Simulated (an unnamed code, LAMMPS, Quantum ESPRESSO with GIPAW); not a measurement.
# P6Al4Li2O22: predicting 27Al, 31P and 7Li parameters site by site

The model is an aluminophosphate glass of 34 atoms, P6Al4Li2O22, relaxed by DFT.

```
P Al Li O
1.0
     7.50983    0.00000    0.00000
     0.00000    7.50983    0.00000
     0.00000    0.00000    7.50983
P Al Li O
6 4 2 22
Direct
  0.21782 0.97793 0.75904
  0.91037 0.42833 0.37471
  0.60226 0.55316 0.60136
  0.38699 0.49023 0.10129
  0.93849 0.77847 0.21696
  0.81937 0.10217 0.79633
  0.34313 0.90140 0.14348
  0.77931 0.47106 0.97157
  0.62904 0.94296 0.44309
  0.29327 0.29566 0.47889
  0.23105 0.56526 0.75784
  0.62536 0.15978 0.12865
  0.24446 0.79232 0.69527
  0.72753 0.42487 0.48088
  0.56338 0.39627 0.04160
  0.81001 0.91265 0.29469
  0.28874 0.11562 0.62439
  0.86503 0.30030 0.82654
  0.69237 0.59225 0.77543
  0.42884 0.44458 0.61747
  0.05380 0.33578 0.48299
  0.57332 0.72281 0.49683
  0.71873 0.02352 0.94788
  0.30467 0.01711 0.94114
  0.43956 0.68816 0.13288
  0.34236 0.39731 0.27964
  0.23396 0.47181 0.97531
  0.11848 0.86416 0.19956
  0.00737 0.00418 0.77481
  0.96604 0.63116 0.37370
  0.72462 0.07326 0.61388
  0.46628 0.03162 0.29833
  0.87399 0.67724 0.05499
  0.87228 0.35471 0.19230
```

Atoms are numbered through the whole cell, in this order.

```csv
atom,surroundings,further,mean bond (Å),bridge angle (°)
P1,Q3,"next 2 Al, 1 P",1.542,152
P2,Q4,"next 2 Al, 2 P",1.548,135
P3,Q4,"next 3 Al, 1 P",1.544,142
P4,Q3,next 3 Al,1.541,152
P5,Q4,"next 3 Al, 1 P",1.539,145
P6,Q3,"next 2 Al, 1 P",1.548,149
Al7,Al[4],"next 1 Al, 3 P",1.768,141
Al8,Al[5],next 5 P,1.852,137
Al9,Al[4],"next 1 Al, 3 P",1.764,144
Al10,Al[4],next 4 P,1.780,154
Li11,Li[3],-,1.861,-
Li12,Li[4],-,2.048,-
```

Estimate the calculated NMR parameters of the sites listed (PBEsol; shieldings by GIPAW, field gradients by a separate PAW run).

σ_iso is given with the printed shape term taken off. C_Q is for 27Al and 7Li.

```csv
atom,σ_iso (ppm),span (ppm),C_Q (MHz),η_Q
P1,323.0,184.3,-,-
P2,310.5,178.3,-,-
P3,315.4,156.8,-,-
P4,299.7,138.1,-,-
P5,320.8,152.6,-,-
P6,312.6,184.3,-,-
Al7,502.3,60.3,7.60,0.54
Al8,535.2,69.9,-5.44,0.35
Al9,508.5,77.8,-7.60,0.70
Al10,530.4,62.6,-18.53,0.72
Li11,80.06,15.0,0.353,0.67
Li12,80.48,10.8,-0.240,0.67
```

Higher coordination shields Al: the mean shift (read from the shieldings) drops by 22 ppm for each further neighbour, judged on single atoms in some classes. The mean 31P shift (read from the shieldings) falls with the number of bridging anions, by 4 ppm per bridge from Q3 to Q4, the order on which Qn assignments rest, though the sites also differ in their next neighbours, which move the shift too. The shares of structural units belong to this one small cell, cooled at 50 K/ps, and are not those of a real glass; strain and the lack of motion tend to raise C_Q of tetrahedral and modifier sites. The cell's shape was held, which leaves principal stresses that differ by up to 6.6 GPa. In tests on four oxide crystals this set-up gave field gradients 4 to 9 % above those of a second PAW code at oxygen, and 6 % below at Al in corundum. The response used a single k-point, (¼, ¼, ¼). In tests on three oxide cells of about 25 atoms that left errors of 1 to 3.5 ppm on Si and Al, under 1 ppm on B, Li and H and 5 to 12 ppm on O (r.m.s., against a shifted 2×2×2 mesh); other nuclei were not tested. Spans missed by up to 10 ppm on Si and Al and by tens of ppm on O, so none are given for anions.

Wall times in the study that this comes from, which may hold more runs than are used here (PBEsol, LiAl2P3O11, 34 atoms), on shared hosts:

| program | run | k-mesh | cutoff | hardware | wall time |
| --- | --- | --- | --- | --- | --- |
| unnamed code | SCF and fields at the nuclei | 2×2×2 | 420 eV | 2 threads of Intel Xeon at 2.30GHz | 16 s |

Each time is that of one step. Some steps read the files of earlier runs, which need not all be listed here.

[Logs are printed without paths, hosts, clocks, repeated set-up lines and the standing remarks that a program may print on its own settings, such as how far it seeks lower states.]

[Hosts, paths, dates, database ids (printed as entryN), source tags and the programs' standing remarks are cut or masked in the printed files.]

[Where a shifted k mesh is named, it is that of the shielding runs; field gradients and relaxations by the unnamed code can have run on the unshifted mesh.]

[This study's Quantum ESPRESSO runs used a patched development version (8.0dev).]
